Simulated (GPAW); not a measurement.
# 1T-MnCl2 monolayer in an electric field, part 2 of 2

How does 1T-MnCl2 monolayer screen a perpendicular field?

GPAW 26.7.0; GPAW, PAW setups; layer in a repeated cell with vacuum, relaxation of atoms and in-plane cell (the session's first sound run).

So far. Step 5 (In a field): The dipole is now -0.0261 e Å, against -1.8e-4 in the run without a field.

### 6. In a field

Level of this step: GPAW, PAW setups; slab in vacuum (GPAW).

run.py reads:

```python
import json
import numpy as np
from ase import Atoms
from gpaw import GPAW, PW
from gpaw.external import ConstantElectricField

slab = Atoms(
    ['Cl', 'Mn', 'Cl'],
    positions=[
        [1.85663, 1.07193, 7.00000],
        [-0.00000, 0.00000, 8.38794],
        [0.00000, 2.14385, 9.77588]],
    cell=[[3.71326, 0.0, 0.0], [-1.85663, 3.21578, 0.0], [0.0, 0.0, 16.7759]],
    pbc=[True, True, False],
    magmoms=[0.0, 4.0, 0.0])

slab.calc = GPAW(mode=PW(400), xc='PBE', kpts={'size': (9, 9, 1), 'gamma': True},
                 occupations={'name': 'fermi-dirac', 'width': 0.05}, nbands='160%',
                 convergence={'density': 1e-05}, maxiter=200,
                 poissonsolver={'dipolelayer': 'xy'},
                 external=ConstantElectricField(-0.05, [0, 0, 1]),
                 symmetry={'tolerance': 1e-3}, txt='slab.txt')
result = {}
energy = slab.get_potential_energy()
fermi = slab.calc.get_fermi_level()
v = slab.calc.get_electrostatic_potential().mean((0, 1)) - fermi
n = slab.calc.get_pseudo_density().mean((0, 1))
L = slab.cell[2, 2]
z = np.arange(len(v)) * L / len(v)
low, high = slab.positions[:, 2].min(), slab.positions[:, 2].max()
below, above = np.interp([low - 4.8, high + 4.8], z, v)
slopes = [np.interp(x, z, np.gradient(v, z)) for x in (low - 4.8, high + 4.8)]
eps = np.array([[slab.calc.get_eigenvalues(k, s) for k in range(len(slab.calc.get_ibz_k_points()))]
                for s in range(slab.calc.get_number_of_spins())]) - fermi
top, bottom = eps[eps < 0].max(), eps[eps > 0].min()
dipole = slab.get_dipole_moment()[2]
print(f'energy {energy:.4f} eV, Fermi level {fermi:.4f} eV, dipole {dipole:.5f} e A')
print(f'potential 4.8 A off the faces, from the Fermi level: lower {below:.4f} eV, upper {above:.4f} eV')
print(f'slope of the potential there: lower {slopes[0]:.5f}, upper {slopes[1]:.5f} eV/A')
print(f'nearest levels on the mesh: {top:.4f} and {bottom:.4f} eV')
print('magnetic moment', round(slab.get_magnetic_moment(), 3))
result.update(energy=energy, fermi=fermi, dipole=dipole, below=below, above=above, slopes=slopes, edges=[top, bottom],
              z=z.tolist(), v=v.tolist(), n=n.tolist(), positions=slab.positions.tolist(),
              forces=slab.get_forces(apply_constraint=False).tolist(), moments=slab.get_magnetic_moments().tolist())
json.dump(result, open('result.json', 'w'))
```

The run is started by

```
> OMP_NUM_THREADS=1 OPENBLAS_NUM_THREADS=1 python run.py
```

The program printed:

```text
energy -16.3962 eV, Fermi level -2.2689 eV, dipole -0.01305 e A
potential 4.8 A off the faces, from the Fermi level: lower 5.3044 eV, upper 5.5023 eV
slope of the potential there: lower -0.00003, upper 0.00004 eV/A
nearest levels on the mesh: -0.9021 and 0.9055 eV
magnetic moment 5.0
```

Wall time 3.9 min (1 thread of Arm Neoverse V1, shared host); peak memory 0.34 GiB.

### 7. In a field

Edit run.py of step 6 so:

```diff
@@ -20,3 +20,3 @@
                  poissonsolver={'dipolelayer': 'xy'},
-                 external=ConstantElectricField(-0.05, [0, 0, 1]),
+                 external=ConstantElectricField(0.05, [0, 0, 1]),
                  symmetry={'tolerance': 1e-3}, txt='slab.txt')
```

The program printed:

```text
energy -16.3962 eV, Fermi level -2.2688 eV, dipole 0.01305 e A
potential 4.8 A off the faces, from the Fermi level: lower 5.5023 eV, upper 5.3044 eV
slope of the potential there: lower -0.00004, upper 0.00003 eV/A
nearest levels on the mesh: -0.9021 and 0.9055 eV
magnetic moment 5.0
```

It took 4.1 min on 1 thread; peak memory 0.34 GiB.

Electrostatic potential energy of an electron (without an applied field's), less the Fermi level, planar mean against z:

```
z (Å)  electrostatic potential energy of an electron (without an applied field's), less the Fermi level, planar mean (eV)
    0                                                                                                                5.40
    1                                                                                                                5.50
    2                                                                                                                5.50
    3                                                                                                                5.50
    4                                                                                                                5.50
    5                                                                                                                5.45
    6                                                                                                                4.15
    7                                                                                                               -13.0
    8                                                                                                               -5.91
    9                                                                                                               -3.97
   10                                                                                                               -9.03
   11                                                                                                                4.69
   12                                                                                                                5.28
   13                                                                                                                5.30
   14                                                                                                                5.30
   15                                                                                                                5.30
   16                                                                                                                5.30
```

### 8. In a field

Edit run.py of step 7 so:

```diff
@@ -20,3 +20,3 @@
                  poissonsolver={'dipolelayer': 'xy'},
-                 external=ConstantElectricField(0.05, [0, 0, 1]),
+                 external=ConstantElectricField(0.1, [0, 0, 1]),
                  symmetry={'tolerance': 1e-3}, txt='slab.txt')
```

The program printed:

```text
energy -16.3972 eV, Fermi level -2.2689 eV, dipole 0.02611 e A
potential 4.8 A off the faces, from the Fermi level: lower 5.6014 eV, upper 5.2057 eV
slope of the potential there: lower -0.00004, upper 0.00003 eV/A
nearest levels on the mesh: -0.9021 and 0.9054 eV
magnetic moment 5.0
```

The job ended after 3.9 min (1 thread; peak memory 0.34 GiB).

Electrostatic potential energy of an electron (without an applied field's), less the Fermi level, planar mean against z:

```
z (Å)  electrostatic potential energy of an electron (without an applied field's), less the Fermi level, planar mean (eV)
  0.0                                                                                                                5.40
  0.5                                                                                                                5.60
  1.0                                                                                                                5.60
  1.5                                                                                                                5.60
  2.0                                                                                                                5.60
  2.5                                                                                                                5.60
  3.0                                                                                                                5.60
  3.5                                                                                                                5.60
  4.0                                                                                                                5.60
  4.5                                                                                                                5.59
  5.0                                                                                                                5.55
  5.5                                                                                                                5.35
  6.0                                                                                                                4.24
  6.5                                                                                                               -1.35
  7.0                                                                                                               -12.9
  7.5                                                                                                               -4.86
  8.0                                                                                                               -5.89
  8.5                                                                                                               -8.80
  9.0                                                                                                               -4.00
  9.5                                                                                                               -9.18
 10.0                                                                                                               -9.09
 10.5                                                                                                                1.86
 11.0                                                                                                                4.60
 11.5                                                                                                                5.09
 12.0                                                                                                                5.18
 12.5                                                                                                                5.20
 13.0                                                                                                                5.21
 13.5                                                                                                                5.21
 14.0                                                                                                                5.21
 14.5                                                                                                                5.21
 15.0                                                                                                                5.21
 15.5                                                                                                                5.21
 16.0                                                                                                                5.21
 16.5                                                                                                                5.26
```

The dipole is now 0.0261 e Å, against -1.8e-4 in the run without a field.

### 9. Field on

Edit run.py of step 8 so:

```diff
@@ -20,3 +20,3 @@
                  poissonsolver={'dipolelayer': 'xy'},
-                 external=ConstantElectricField(0.1, [0, 0, 1]),
+                 external=ConstantElectricField(0.2, [0, 0, 1]),
                  symmetry={'tolerance': 1e-3}, txt='slab.txt')
```

The program printed:

```text
energy -16.4011 eV, Fermi level -2.2693 eV, dipole 0.05222 e A
potential 4.8 A off the faces, from the Fermi level: lower 5.8001 eV, upper 5.0085 eV
slope of the potential there: lower -0.00005, upper 0.00002 eV/A
nearest levels on the mesh: -0.9022 and 0.9049 eV
magnetic moment 5.0
```

Elapsed: 3.9 min, on 1 thread; peak memory 0.34 GiB.

The dipole is now 0.0522 e Å, against -1.8e-4 in the run without a field.

### 10. Field on

Edit run.py of step 9 so:

```diff
@@ -20,3 +20,3 @@
                  poissonsolver={'dipolelayer': 'xy'},
-                 external=ConstantElectricField(0.2, [0, 0, 1]),
+                 external=ConstantElectricField(0.3, [0, 0, 1]),
                  symmetry={'tolerance': 1e-3}, txt='slab.txt')
```

The program printed:

```text
energy -16.4077 eV, Fermi level -2.2713 eV, dipole 0.07834 e A
potential 4.8 A off the faces, from the Fermi level: lower 6.0009 eV, upper 4.8132 eV
slope of the potential there: lower -0.00006, upper 0.00001 eV/A
nearest levels on the mesh: -0.9009 and 0.9055 eV
magnetic moment 5.0
```

Elapsed: 3.9 min, on 1 thread; peak memory 0.34 GiB.

The dipole is now 0.0783 e Å, against -1.8e-4 in the run without a field.

### 11. The series

The members are put on one axis.

This step: induced dipole against applied field (GPAW 26.7.0).

Dipole along the normal against field:

```
field (V/Å)  dipole along the normal (e·Å)
     -0.200                        -0.0522
     -0.100                        -0.0261
     -0.050                        -0.0131
      0.000                        -1.8e-4
      0.050                         0.0131
      0.100                         0.0261
      0.200                         0.0522
      0.300                         0.0783
```

### 12. A changed run

One more run, with changed settings.

This step: GPAW, PAW setups; slab in vacuum (GPAW 26.7.0).

Edit run.py of step 10 so:

```diff
@@ -4,3 +4,2 @@
 from gpaw import GPAW, PW
-from gpaw.external import ConstantElectricField
 
@@ -18,5 +17,4 @@
                  occupations={'name': 'fermi-dirac', 'width': 0.05}, nbands='160%',
-                 convergence={'density': 1e-05}, maxiter=200,
+                 convergence={'density': 1e-05}, maxiter=100,
                  poissonsolver={'dipolelayer': 'xy'},
-                 external=ConstantElectricField(0.3, [0, 0, 1]),
                  symmetry={'tolerance': 1e-3}, txt='slab.txt')
@@ -30,4 +28,4 @@
 low, high = slab.positions[:, 2].min(), slab.positions[:, 2].max()
-below, above = np.interp([low - 4.8, high + 4.8], z, v)
-slopes = [np.interp(x, z, np.gradient(v, z)) for x in (low - 4.8, high + 4.8)]
+below, above = np.interp([low - 1.0, high + 1.0], z, v)
+slopes = [np.interp(x, z, np.gradient(v, z)) for x in (low - 1.0, high + 1.0)]
 eps = np.array([[slab.calc.get_eigenvalues(k, s) for k in range(len(slab.calc.get_ibz_k_points()))]
@@ -37,3 +35,3 @@
 print(f'energy {energy:.4f} eV, Fermi level {fermi:.4f} eV, dipole {dipole:.5f} e A')
-print(f'potential 4.8 A off the faces, from the Fermi level: lower {below:.4f} eV, upper {above:.4f} eV')
+print(f'potential 1.0 A off the faces, from the Fermi level: lower {below:.4f} eV, upper {above:.4f} eV')
 print(f'slope of the potential there: lower {slopes[0]:.5f}, upper {slopes[1]:.5f} eV/A')
```

The program printed:

```text
energy -16.3960 eV, Fermi level -2.2683 eV, dipole -0.00018 e A
potential 1.0 A off the faces, from the Fermi level: lower 4.0623 eV, upper 4.0651 eV
slope of the potential there: lower -4.63861, upper 4.63895 eV/A
nearest levels on the mesh: -0.9026 and 0.9051 eV
magnetic moment 5.0
```

The job ended after 62 s (1 thread; peak memory 0.23 GiB).

The run finished. A setting was moved off its sound value on purpose, so it serves as a test and not as the result.

The fault put into the input: the potential probed 1 A off the face (probe = 1.0).

### 13. Outcome

```yaml
work_function_both_faces_fermi_level_placed_in_the_gap_by_the_smearing: 5.40 eV
ionisation_energy_from_the_upper_face_highest_filled_level_on_the_mesh: 6.31 eV
electron_affinity_from_the_upper_face_lowest_empty_kohn_sham_level_on_the_mesh: 4.50 eV
dipole_along_the_normal: -1.8e-4 e Å
induced_dipole_per_field: 0.261 e Å per V/Å
out_of_plane_polarisability_per_area_alpha_eps_0_a: 3.96 Å
```

In words: The field induces 0.261 e Å per V/Å, a polarisable thickness α/(ε0 A) of 3.96 Å beside 2.78 Å between the outermost nuclei. A perfect conductor would give the distance between its two image planes; a dielectric of thickness t gives t(1 - 1/ε). The levels nearest the Fermi level on the mesh lie 1.81 eV apart, so the slab is gapped there: the smearing puts the Fermi level inside the gap, and from either face the ionisation energy is the work function plus 0.90 eV. Both are Kohn-Sham levels on the mesh, and semilocal gaps are too small, so the affinity tends to come out too large and the ionisation energy too small. The induced dipole is linear in the field over this range. One magnetic start was tried; another order may lie lower. The layer's cell and atoms come from the relaxation; spin-orbit coupling and temperature are left out.

[Logs are printed without paths, hosts, clocks, repeated set-up lines and the standing remarks that a program may print on its own settings, such as how far it seeks lower states.]

[Hosts, paths, dates, database ids (printed as entryN), source tags and the programs' standing remarks are cut or masked in the printed files.]
